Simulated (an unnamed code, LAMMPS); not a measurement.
# Liquid hydrogen fluoride at 293 K (116 atoms) in motion, part 3 of 3

Wanted: a short trajectory of liquid hydrogen fluoride at 293 K (116 atoms) with its pair distributions.

unnamed code; Kohn-Sham DFT, PBE, PAW (set soft_2), plane waves.

The cell: 58 F and 58 H. The network of bonds at the start is that of the classical potential that made the cell. Only the Γ point is sampled, in a cell whose shortest periodic width is 12 Å.

So far, density (g/cm³): step 5 (local order late in the run) 1.01.

### 6. Single point at the last frame

The last frame is solved again with fuller output, to read the electronic structure of a thermally displaced geometry.

Contents of input.yaml:

```yaml
crystal:
  lattice:
    - [12.40002, 0.0, 0.0]
    - [0.0, 12.40002, 0.0]
    - [0.0, 0.0, 12.40002]
  atoms:
    - { symbol: F, position: [0.18901, 0.38018, 0.99107] }
    - { symbol: H, position: [0.14117, 0.34788, 0.0407] }
    - { symbol: F, position: [0.0659, 0.87492, 0.69389] }
    - { symbol: H, position: [0.07817, 0.80407, 0.72035] }
    - { symbol: F, position: [0.05842, 0.37506, 0.36956] }
    - { symbol: H, position: [0.07831, 0.31114, 0.33099] }
    - { symbol: F, position: [0.19189, 0.07542, 0.96388] }
    - { symbol: H, position: [0.25049, 0.12068, 0.95469] }
    - { symbol: F, position: [0.94151, 0.61259, 0.95819] }
    - { symbol: H, position: [0.90798, 0.56196, 0.91279] }
    - { symbol: F, position: [0.53997, 0.68047, 0.51528] }
    - { symbol: H, position: [0.56343, 0.69727, 0.58773] }
    - { symbol: F, position: [0.69267, 0.22558, 0.14685] }
    - { symbol: H, position: [0.74895, 0.18481, 0.18221] }
    - { symbol: F, position: [0.05612, 0.74467, 0.46166] }
    - { symbol: H, position: [0.03324, 0.74457, 0.38856] }
    - { symbol: F, position: [0.2084, 0.86997, 0.51653] }
    - { symbol: H, position: [0.25612, 0.85752, 0.57419] }
    - { symbol: F, position: [0.25624, 0.6576, 0.66161] }
    - { symbol: H, position: [0.29259, 0.59876, 0.62271] }
    - { symbol: F, position: [0.7159, 0.49648, 0.53409] }
    - { symbol: H, position: [0.77658, 0.48262, 0.48069] }
    - { symbol: F, position: [0.46435, 0.34296, 0.82388] }
    - { symbol: H, position: [0.46867, 0.28231, 0.77195] }
    - { symbol: F, position: [0.99419, 0.76518, 0.2729] }
    - { symbol: H, position: [0.00515, 0.84406, 0.27845] }
    - { symbol: F, position: [0.4131, 0.47326, 0.23777] }
    - { symbol: H, position: [0.35023, 0.49417, 0.1997] }
    - { symbol: F, position: [0.16959, 0.19124, 0.34096] }
    - { symbol: H, position: [0.21297, 0.12843, 0.34362] }
    - { symbol: F, position: [0.35146, 0.81457, 0.05378] }
    - { symbol: H, position: [0.30376, 0.82772, 0.9916] }
    - { symbol: F, position: [0.31286, 0.28183, 0.55956] }
    - { symbol: H, position: [0.33393, 0.30045, 0.48425] }
    - { symbol: F, position: [0.74441, 0.09152, 0.67896] }
    - { symbol: H, position: [0.79961, 0.13572, 0.69692] }
    - { symbol: F, position: [0.33825, 0.22802, 0.99504] }
    - { symbol: H, position: [0.40668, 0.1979, 0.01089] }
    - { symbol: F, position: [0.58599, 0.69829, 0.72519] }
    - { symbol: H, position: [0.55626, 0.62814, 0.73672] }
    - { symbol: F, position: [0.0177, 0.96364, 0.27626] }
    - { symbol: H, position: [0.07121, 0.00219, 0.24098] }
    - { symbol: F, position: [0.71542, 0.93802, 0.23798] }
    - { symbol: H, position: [0.6734, 0.88241, 0.2707] }
    - { symbol: F, position: [0.5474, 0.02443, 0.8847] }
    - { symbol: H, position: [0.60434, 0.02441, 0.93317] }
    - { symbol: F, position: [0.53278, 0.19096, 0.01917] }
    - { symbol: H, position: [0.58862, 0.21004, 0.06826] }
    - { symbol: F, position: [0.87089, 0.38668, 0.14572] }
    - { symbol: H, position: [0.82302, 0.38878, 0.088] }
    - { symbol: F, position: [0.48217, 0.17955, 0.71154] }
    - { symbol: H, position: [0.43887, 0.14863, 0.64801] }
    - { symbol: F, position: [0.68367, 0.79911, 0.92137] }
    - { symbol: H, position: [0.61072, 0.78588, 0.93707] }
    - { symbol: F, position: [0.52806, 0.41563, 0.56008] }
    - { symbol: H, position: [0.59468, 0.44583, 0.54114] }
    - { symbol: F, position: [0.70287, 0.02879, 0.03561] }
    - { symbol: H, position: [0.72839, 0.99286, 0.09866] }
    - { symbol: F, position: [0.8062, 0.04972, 0.4441] }
    - { symbol: H, position: [0.84747, 0.99698, 0.48126] }
    - { symbol: F, position: [0.61821, 0.76019, 0.33813] }
    - { symbol: H, position: [0.60973, 0.72753, 0.40971] }
    - { symbol: F, position: [0.05368, 0.28713, 0.093] }
    - { symbol: H, position: [0.98151, 0.31609, 0.11546] }
    - { symbol: F, position: [0.26481, 0.01924, 0.38145] }
    - { symbol: H, position: [0.24216, 0.97119, 0.44015] }
    - { symbol: F, position: [0.10394, 0.23527, 0.54897] }
    - { symbol: H, position: [0.1814, 0.24712, 0.55436] }
    - { symbol: F, position: [0.38623, 0.31269, 0.37239] }
    - { symbol: H, position: [0.37856, 0.36815, 0.31704] }
    - { symbol: F, position: [0.21913, 0.81003, 0.90772] }
    - { symbol: H, position: [0.14556, 0.81541, 0.9376] }
    - { symbol: F, position: [0.03262, 0.87646, 0.98601] }
    - { symbol: H, position: [0.972, 0.88703, 0.93617] }
    - { symbol: F, position: [0.9504, 0.22111, 0.69218] }
    - { symbol: H, position: [0.00994, 0.21371, 0.64873] }
    - { symbol: F, position: [0.72017, 0.42348, 0.98738] }
    - { symbol: H, position: [0.65549, 0.46122, 0.98411] }
    [... 32 atom lines left out ...]
    - { symbol: F, position: [0.8711, 0.50006, 0.79521] }
    - { symbol: H, position: [0.91263, 0.51985, 0.73351] }
    - { symbol: F, position: [0.92185, 0.59832, 0.57221] }
    - { symbol: H, position: [0.97547, 0.64737, 0.54405] }
    - { symbol: F, position: [0.50701, 0.95074, 0.71314] }
    - { symbol: H, position: [0.50724, 0.96648, 0.78584] }
kpoints:
  mp_grid: { grid: [1, 1, 1] }
hamiltonian:
  xc: pbe
scf:
  occupations: { method: gaussian, width: 0.05 }
output:
  forces: true
  stress: true
  populations: true
  dos:
    method: { smearing: { sigma: 0.15 } }
    de: 0.1
    projected: { site_lists: { F: [F], H: [H] } }
  eigenvalues: true
  write_density: true
  write_potential: true
  volumetric_format: npy
```

Run with:

```console
$ dft run input.yaml --threads 4 --pin off --max-ram 8192MiB --backend cpu --events-out ev --progress --plain --runs-dir out
```

Numbers of over 12 decimals in the logs are rounded to 6 here.

What it wrote:

```text
[...]
Crystal: 116 atoms, lattice volume = 1906.633 Å³
Basis set: ecut = 420 eV, 37385 PW (Γ), exchange–correlation on 180×180×180 points (8 copies of the dense FFT grid, shifted against one another)
Bands: 348, of which v1, the nominal top of the filled ones, is band 232 counted from 1 (231 counted from 0)
Symmetry: 1 space group operations
[...]
k-points: 1
[...]
SCF iter   1: F=—  HF=-47821.006371 eV  |F-HF|=—  |Δ(HF+E_count)|=         —  Δρ=3.29e-3  dr2=1.64e-1  ethr=1.77e-3  ⟨swp⟩=6.0  Hψ=1463  notcnv=0  defer=48
[...]
SCF iter   9: F=-47820.922231 eV  HF=-47820.922231 eV  |F-HF|=1.53e-10  |Δ(HF+E_count)|=   4.68e-8  Δρ=1.21e-6  dr2=2.11e-8  ethr=2.16e-11  ⟨swp⟩=21.0  Hψ=3351  notcnv=0
SCF 1 converged in 9 iterations: F = -47820.922231 eV  dr2 = 2.11e-8
[...]
WARN: The output density's exchange-correlation potential varies sharply where the density is thin. Do not read a vacuum level from v_tot or v_xc, or from such a field of the output density. On a cell that repeats whose density bears no net charge and no dipole along the vacuum's axis use v_es (v_loc + v_h of the components); [...]
SCF converged after 9 iterations
Free energy (F): -47820.922231 eV
[...]
Internal energy: -47820.922231 eV  (E = F + TS)
E sigma→0 (E₀):  -47820.922231 eV
Fermi energy:    -2.516924 eV
[...]
--- Forces (eV/Å), atoms counted from 1 ---
  atom   1  F      0.81078671     0.72021646    -0.98723015
  atom   2  H     -0.80883741    -0.27416265     0.60486259
  atom   3  F      0.08266847     0.48612518     0.18749847
  atom   4  H     -0.21716769    -0.61746166     0.01566942
  atom   5  F      0.37210891    -0.21961588    -0.42144728
  atom   6  H     -0.06049402     0.22128013     0.54019409
  atom   7  F     -1.10275686    -1.03061846     0.20843925
  atom   8  H      1.14745388     1.24731563     0.10327833
  atom   9  F      0.13684305     0.54856414     0.72014889
  atom  10  H     -0.14595022    -0.49279333    -0.78744747
  atom  11  F      0.31551193     0.16537508     0.29011272
  atom  12  H     -0.08159160    -0.08838127    -0.03422262
  atom  13  F      0.14078531    -0.05401321     0.09830541
  atom  14  H     -0.14129664     0.44934393     0.10691572
[...]
atom 115  F      0.09301593    -0.53907639    -2.21405375
  atom 116  H      0.45130261     0.52384219     1.81519861
  max |Σ_I F_I| component: 3.13e-5 eV/Å
--- Stress (GPa, compression-positive) ---
        0.171702       0.093540       0.271061
        0.093540       0.157877       0.212173
        0.271061       0.212173      -0.073620
  P = ⅓ Tr σ = 0.0853 GPa (0.853 kbar)
--- Band table (eV) ---
[...]
--- Löwdin populations: 116 sites ---
  site symbol       q [e]
     0      F      7.4487
     1      H      0.5112
     2      F      7.4453
[...]
115      H      0.5031
  spilling = 0.006975 (of n_electrons = 464.000000)
```

Elapsed: 25 s, on 4 threads of Arm Neoverse V2, shared host; peak memory 2.2 GiB.

The program notes that the exchange-correlation potential is rough where the density is thin.

Numbers from this run:

```
free energy                                      : -47820.9222 eV
free energy per atom                             : -412.2493 eV/atom
SCF cycles                                       : 9
pressure                                         : 0.08532 GPa
r.m.s. force component                           : 0.5809 eV/Å
longest force                                    : 2.345 eV/Å
Fermi energy                                     : -2.517 eV
gap (highest filled to lowest empty level) : 6.787 eV
spilling of the projection                       : 0.006975
```

Length of the force by element:

```csv
element,coordination,atoms,mean length of the force (eV/Å),spread,least,most
F,all,58,0.888,0.547,0.0588,2.30
H,all,58,0.830,0.498,0.125,2.35
```

Löwdin charges by element (they lack the spilled electrons, 0.028 e an atom on average):

| element | coordination | atoms | mean charge (e) | spread | least | most |
| --- | --- | --- | --- | --- | --- | --- |
| F | all | 58 | -0.437 | 0.0208 | -0.483 | -0.393 |
| H | all | 58 | 0.493 | 0.0139 | 0.469 | 0.534 |

States in the cell by windows of 1 eV, zero at the Fermi level; the larger projections on atomic orbitals stand beside the total:

| from (eV) | to (eV) | total | F p | H s |
| --- | --- | --- | --- | --- |
| -10 | -9 | 26.3 | 19.8 | 4.7 |
| -9 | -8 | 36.0 | 28.1 | 5.0 |
| -8 | -7 | 38.6 | 31.9 | 3.4 |
| -7 | -6 | 12.9 | 11.0 | 0.8 |
| -6 | -5 | 27.2 | 27.0 | 0.1 |
| -5 | -4 | 154.2 | 153.2 | 0.3 |
| -4 | -3 | 50.6 | 50.3 | 0.1 |
| -3 | 3 | 0.0 | 0.0 | 0.0 |
| 3 | 4 | 2.0 | 0.1 | 1.3 |
| 4 | 5 | 11.9 | 0.8 | 7.3 |

Between -26 and -10 eV lie 118 more states.

The levels nearest the highest filled one (over half full), pooled over k-points and spins:

```
level less the highest filled one (eV)  occupation
                                -0.256           2
                                -0.228           2
                                -0.162           2
                                -0.149           2
                               -0.0874           2
                                     0           2
                                  6.79           0
                                  7.76           0
                                  7.85           0
                                  7.92           0
                                  7.98           0
                                  8.10           0
```

Valence density in the ab plane at fractional z = 0.544, with atoms of F and H within 0.2 Å of it. It is the smooth field of the valence electrons, not physical close to the nuclei.

Ten steps, logarithmic in the rise over the least value, from '0' (0.00 × 1e0 e/Å³) to '9' (9.59 × 1e0 e/Å³), each cell a mean:
```
73100001100000000000111000000013799
42000234421000000000000000000002466
10001478752000000000000000000000111
00001368752100000000000000000000000
00000134321000000000000000000000000
11110000000000000122110000000000000
11110000000000001466521000000000001
21100000000000002588631000000011233
31000000000000001356420000000135765
20000000012332000122100011100147875
10000000025875310000001245421125653
00000000137997521111112589841001211
00000000025775422455433589741000000
00000000001221114798652244320000000
00000000001100013688521000000000000
00000000124431001243210000000000000
01344321258974100000000000000000000
03698653358974100000000000000000000
13799753234532000000000000000000000
01455321001111110000000000000000000
00111000000024653111222100000000000
00000000000148996423676310000000000
21000000000147986434787410011101233
63000000000013443212454200001113688
```
Columns run along a (12.4 Å), rows up along b (12.4 Å). Atoms in or near the plane, at fractional coordinates: F at (0.72, 0.50), F at (0.31, 0.28), F at (0.53, 0.42), H at (0.59, 0.45), F at (0.10, 0.24), H at (0.18, 0.25), F at (0.33, 0.52), H at (0.41, 0.49), F at (0.41, 0.08), F at (0.96, 0.98), H at (0.98, 0.65).

Electrostatic potential energy in the ab plane at fractional z = 0.544, with atoms of F and H within 0.2 Å of it. With pseudopotentials it is smooth inside the atoms' cores, unlike the true potential.

Ten even steps from '0' (-42 eV) to '9' (4 eV), each cell a mean:
```
39999999999999999999999999999998300
89999998899999999999999999999999865
99999931268999999999999999999999999
99999941258999999999999999999999999
99999998889999999999999999999999999
99999999999999999999999999999999999
99999999999999999854689999999999999
79999999999999999610389999999999975
58999999999999999965899999999996420
89999999999999999999999999999983017
99999999996226899999999987899997579
99999999992001368999999600289999999
99999999997445368866447710389999999
99999999999999898300027988999999999
99999999999999999412689999999999999
99999999998899999999999999999999999
99988988961038999999999999999999999
99511325860038999999999999999999999
99300246898799999999999999999999999
99866899999999999999999999999999999
99999999999998678999999999999999999
99999999999982004688535899999999999
99999999999994112378202799999999999
69999999999999888889778999999999511
```
Columns run along a (12.4 Å; values clipped at the 3rd and 97th percentile), rows up along b (12.4 Å). Atoms in or near the plane, at fractional coordinates: F at (0.72, 0.50), F at (0.31, 0.28), F at (0.53, 0.42), H at (0.59, 0.45), F at (0.10, 0.24), H at (0.18, 0.25), F at (0.33, 0.52), H at (0.41, 0.49), F at (0.41, 0.08), F at (0.96, 0.98), H at (0.98, 0.65).

Mean Löwdin charges: F -0.44, H +0.49 e (they miss 0.70 % of the electrons, so they add up to more than the cell's charge). The largest share in the top eV of filled states is F p (100 % of the projected weight), and in the lowest eV of empty states H s (79 % of the projected weight).

A closer look about H36, which bears the longest force: 10 atoms, nearest first, numbered in the order of the input, with positions taken from that point.

| atom | x | y | z | distance (Å) | Löwdin charge (e) | Fx | Fy | Fz (eV/Å) |
| --- | --- | --- | --- | --- | --- | --- | --- | --- |
| H36 | 0.00 | 0.00 | 0.00 | 0.00 | 0.53 | 1.83 | 1.44 | 0.30 |
| F35 | -0.68 | -0.55 | -0.22 | 0.90 | -0.45 | -1.78 | -1.41 | -0.40 |
| F75 | 1.87 | 1.06 | -0.06 | 2.15 | -0.48 | -1.57 | -0.01 | 1.16 |
| H86 | -2.03 | -0.77 | -1.48 | 2.63 | 0.51 | 0.42 | 0.11 | 0.09 |
| H76 | 2.61 | 0.97 | -0.60 | 2.85 | 0.51 | 1.39 | -0.01 | -1.19 |
| H60 | 0.59 | -1.72 | -2.67 | 3.23 | 0.50 | 0.49 | 0.27 | 0.07 |
| F59 | 0.08 | -1.07 | -3.13 | 3.31 | -0.44 | -0.44 | 0.12 | -0.37 |
| F93 | 2.03 | -1.90 | -1.86 | 3.34 | -0.44 | 0.22 | -0.05 | 0.45 |
| H94 | 2.41 | -2.25 | -1.05 | 3.46 | 0.50 | -0.13 | -0.31 | -0.46 |
| F85 | -2.44 | -0.91 | -2.33 | 3.49 | -0.39 | -0.17 | -0.15 | -0.05 |

### 7. Results

| Quantity | Value |
| --- | --- |
| mean temperature, second half | 345.4 K |
| temperature swing, second half | 20.61 K |
| free energy per atom | -412.2493 eV/atom |
| pressure | 0.08532 GPa |
| r.m.s. force component | 0.5809 eV/Å |
| gap (highest filled to lowest empty level) | 6.787 eV |
| wall time of the 3 DFT runs | 32 min |

What this shows: Over the second half of 120 fs the temperature averages 345 K with swings of 21 K r.m.s. The mean temperature of 345 K lies well off the 293 K of the input, so the thermostat hasn't yet brought the run to equilibrium. The run spans 0.12 ps, too short for its means to be equilibrium values. The highest filled and lowest empty levels differ by 6.79 eV (at Γ alone); a semilocal functional tends to put such gaps too low. In a disordered cell it changes from sample to sample and from frame to frame.

**Limits.** The pressure of a single frame lacks the kinetic term, about 0.29 GPa here.

[Logs are printed without paths, hosts, clocks, repeated set-up lines and the standing remarks that a program may print on its own settings, such as how far it seeks lower states.]

[Hosts, paths, dates, database ids (printed as entryN), source tags and the programs' standing remarks are cut or masked in the printed files.]
